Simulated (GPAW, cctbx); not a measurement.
# GaAs with Si on a As site: deformation density and structure factors from DFT

Question: by how much does bonding change the X-ray structure factors of GaAs with Si on a As site, and what does a routine refinement make of it?

The cell is our own: GaAs with Si on a As site, neutral, in a cell of 16 atoms, repeated periodically, so this is a dense ordered array of defects; cell and atoms are relaxed. All numbers below are calculated.

### 1. Relax the structure

The density hangs on the geometry, so cell and atoms are relaxed first, with the symmetry held. The cutoff is set higher than for the density because stress converges slowly with plane waves.

Settings: GPAW 26.7.0, PBE, 570 eV, 2×2×2 k-points, Fermi–Dirac width 0.1 eV, spin-polarised, BFGS to 0.04 eV/Å.

```console
$ OMP_NUM_THREADS=1 mpirun -n 8 gpaw python run.py > gpaw.log
```

```text
BFGS:    0      -64.235613        0.597932
BFGS:    1      -64.255686        0.518426
BFGS:    2      -64.315713        0.077926
BFGS:    3      -64.316930        0.057203
BFGS:    4      -64.317812        0.053066
BFGS:    5      -64.319021        0.045242
BFGS:    6      -64.319326        0.041014
BFGS:    7      -64.319514        0.036840
cell  8.1420 8.1420 8.1420  60.00 60.00 60.00
volume 381.667 A^3, largest force 0.018 eV/A, largest stress 0.25 GPa
```

After 7 steps the volume has changed by +0.4 % and the energy by -0.084 eV; the largest stress left is 0.25 GPa. It took 3.2 min on 8 cores of Arm Neoverse N1 (shared host), peak memory 2.3 GiB.

Shortest distances after relaxation: Ga–Si 2.430 Å, As–Ga 2.500 Å, Ga–Ga 3.969 Å, As–As 4.046 Å.

Relaxed structure: F-43m (no. 216), a = 11.5146 Å, b = 11.5146 Å, c = 11.5146 Å, α = 90.00°, β = 90.00°, γ = 90.00°.

| atom | mult. | x | y | z |
| --- | --- | --- | --- | --- |
| As1 | 24 | 1/4 | 1/4 | 0.5016 |
| As2 | 4 | 1/2 | 0 | 0 |
| Ga1 | 16 | 0.3781 | 0.1219 | 0.6219 |
| Ga2 | 16 | 0.3744 | 0.8744 | 0.8744 |
| Si1 | 4 | 0 | 0 | 0 |

### 2. Density and charge transfer

X-rays see the whole electron density, so the PAW density is rebuilt with its core regions. Subtracting spherical free atoms from the same code cancels the cores and leaves the deformation density Δρ, the part due to bonding.

Settings: PBE, 450 eV, 3×3×3 k-points, Fermi–Dirac width 0.1 eV, spin-polarised; supercell of 16 atoms.

```console
$ OMP_NUM_THREADS=1 mpirun -n 8 gpaw python run.py > gpaw.log
```

```text
|iter:   1|       0s |  -65.916893 | -0.60 |       |  +0.7815|
|iter:   2|       3s |  -65.812492 | -2.56 | -0.87 |  +0.7480|
|iter:   3|       5s |  -65.445987 | -2.29 | -0.90 |  +0.3268|
...
|iter:   9|      20s |  -65.330120c| -7.35 | -3.51 |  +0.0042|
|iter:  10|      22s |  -65.330122c| -7.93c| -3.91 |  +0.0017|
|iter:  11|      24s |  -65.330122c| -8.26c| -4.49c|  +0.0012|
```

```text
grid (80, 80, 80)  electrons 493.000  moved by bonding 3.579 e
deformation density beyond 0.5 A of the nuclei: max 0.137, min -0.068 e/A^3
```

Deformation density in a plane through the shortest contact of the Si atom at the origin, in 0.01 e/Å³ (clipped at ±99); x from -1.6 to 4.0 Å, y from 2.4 down to -2.4 Å:

```text
 -2   .   .   .  -5  -3  -2  -2  -1  -1  -1  -1  -1  -1  -1  -1
 -1  -4   .   .  -3  -2  -1  -1  -1  -1  -1  -1  -1  -1  -1  -1
 -1  -3  -2   1   4   3   0  -1  -1  -2  -2  -1  -1  -1  -1  -1
  0   2   7  12  11   5   1   1   0  -2  -3  -2  -1   0  -1  -1
  0   2   7  10   7   1   1   3   3  -1  -4  -5  -4  -1  -1  -1
 -1  -1  -1  -1   .  -3   2   9   8  -1  -2   .  -6  -4  -2  -1
 -2  -3  -5  -5   .   .   4  13  10  -3   .   .  -2  -5  -3  -2
 -1  -1  -2  -3   .  -5   1   9   8  -1  -3   .  -6  -3  -1  -1
 -1   0   1   0  -3  -5  -2   3   3  -1  -3  -2   2   4   2   0
 -1   0   1   1  -1  -2  -2   0   0   0   2   7  11   9   4   1
 -1  -1   0   0  -1  -1  -1  -1  -1   0   2   6   8   4   1   2
 -1  -1  -1  -1  -1  -1  -1  -1  -1  -1  -1  -1  -3   .  -3   3
 -1  -1  -1  -1  -1  -1  -1  -1  -1  -1  -2  -4   .   .   .   3
```

Atoms in or within 0.15 Å of the plane: As (3.3, -2.3), Ga (2.4, 0.0), Ga (-0.8, 2.3), Si (0.0, 0.0) Å. Dots mark points within about 0.45 Å of a nucleus; large values next to them are atomic features.

Along the shortest contact from the Si atom at the map's origin, Si–Ga at 2.43 Å, Δρ is +0.13 e/Å³ at the midpoint: a bond charge, the mark of covalency. At the midpoints of other shortest contacts it is +0.12 (As–Ga, 2.50 Å) e/Å³. Point values carry grid noise of about 0.01 e/Å³. The moments given at the start die out. The run needed 11 iterations, 46 s.

Voronoi charges that stand out: Si16 -0.135, As7 -0.155, Ga8 +0.123, Ga9 +0.123, Ga10 +0.123, Ga11 +0.136 e; medians by element: As -0.124, Ga +0.130, Si -0.135 e.

### 3. From the density to structure factors

The Fourier components of Δρ, added to those of the free atoms, give the static X-ray structure factors; the Mott–Bethe relation turns them into the Fourier components V of the potential that fast electrons feel.

```text
static structure factors of the conventional cell: F in electrons, V (Mott-Bethe) in volts
   h  k  l      d  |F| table  |F| free   |F| DFT   change   |V| free  |V| DFT  change %
   1  1  1  6.6480    62.947    62.856    62.513   -0.343     0.130    0.175     35.3
   0  2  0  5.7573    58.988    58.881    58.578   -0.303     0.109    0.139     27.7
   0  2  2  4.0710    71.232    71.140    70.886   -0.254     0.197    0.210      6.4
   1  3  1  3.4718    66.609    66.552    66.529   -0.023     0.179    0.179      0.4
   2  2  2  3.3240  1194.979  1195.957  1200.515    4.557     6.559    6.404     -2.4
   0  4  0  2.8787    22.128    21.584    18.865   -2.719     0.273    0.205    -24.8
   1  3  3  2.6416    84.217    84.200    84.371    0.171     0.268    0.265     -1.4
   0  4  2  2.5747    79.534    79.514    79.693    0.179     0.246    0.242     -1.5
   2  4  2  2.3504    70.574    70.528    70.766    0.237     0.215    0.211     -2.1
   3  3  3  2.2160    59.378    59.327    59.683    0.356     0.214    0.208     -2.5
   1  5  1  2.2160    93.312    93.188    93.398    0.210     0.314    0.311     -1.0
   0  4  4  2.0355  1467.075  1463.860  1460.549   -3.311     6.276    6.318      0.7
   1  5  3  1.9463    54.251    54.155    54.192    0.037     0.136    0.136     -0.4
   2  4  4  1.9191    49.317    49.235    49.225   -0.011     0.117    0.117      0.1
```

The largest X-ray change is +4.56 e on 222, 0.4 % of |F|. For electrons V goes as (Z − F)/g², so a change of F counts against Z − F, which is small at low angle and wherever the atoms' terms cancel: |V| of 111 moves by +35.3 % (0.13 to 0.17 V) against -0.5 % in |F|. The last three rows still change by up to 3.31 e; the table stops while the angles are still low. The tabulated Hartree–Fock atoms differ from the free DFT atoms by up to 3.22 e, so the choice of reference atom matters too.

The weak rows with an odd index exist only through the defect array; among them the largest relative change is on 333, which goes from 59.33 to 59.68 e (+0.6 %).

### 4. What a spherical-atom refinement makes of it

Routine crystallography fits spherical atoms. To see the bias, intensities are simulated from tabulated atoms plus the DFT change ΔF, so that bonding alone can misfit (25100 reflections of the full sphere, merged to the counts below, to 0.4 Å, 1.5 % proportional noise plus counting noise, assumed isotropic U as listed, Δρ smeared by the mean U) and refined with cctbx over different ranges.

```csv
range,data,R1,GooF,U As1 (true 0.0047),U As2 (true 0.0047),U Ga1 (true 0.0049),U Ga2 (true 0.0049),largest shift (Å),"Δρ max, min (e/Å³)"
all data,1290,0.0095,0.97,0.0047,0.0047,0.0049,0.0049,0.0002,"0.37, -0.43"
"low resolution, d > 0.84",173,0.0060,1.01,0.0047,0.0047,0.0049,0.0049,0.0004,"0.10, -0.14"
"high order, d < 0.75",1061,0.0115,0.97,0.0047,0.0047,0.0049,0.0049,0.0002,"0.35, -0.34"
"occupancies free, d > 0.7",277,0.0059,0.95,0.0047,0.0047,0.0048,0.0049,0.0004,"0.19, -0.19"
```

With all data GooF is 0.97, so at this noise the bonding hardly shows; the top residual peak lies 0.50 Å from Ga and 2.37 Å from As. No U is off by more than 3 s.u. at low resolution. With As1 held at 1 and the scale free, the other occupancies refine to As2 1.002(0.002), Ga1 0.999(0.001), Ga2 1.001(0.001) and Si1 0.993(0.004), within three s.u. of full.

### 5. Answer

Bonding moves 3.58 e in the primitive cell of GaAs with Si on a As site and changes the structure factors of the conventional cell in the table above by at most 4.56 e (222, 0.4 %), and among reflections above 2 % of the strongest by up to 0.6 % (333). The shortest bond, Si–Ga, has Δρ = +0.13 e/Å³ at its midpoint, a covalent bond charge. With all data GooF is 0.97, so at this noise the bonding hardly shows. Limits: static density, frozen cores, no spin–orbit coupling; a small neutral cell, so defects interact.

[Outputs are excerpts: Python notices, other lines and further rows are left out; steps that failed or that the build refused (PBEsol, TPSS) are not shown.]

[Logs are printed without paths, hosts, clocks, repeated set-up lines and the standing remarks that a program may print on its own settings, such as how far it seeks lower states.]
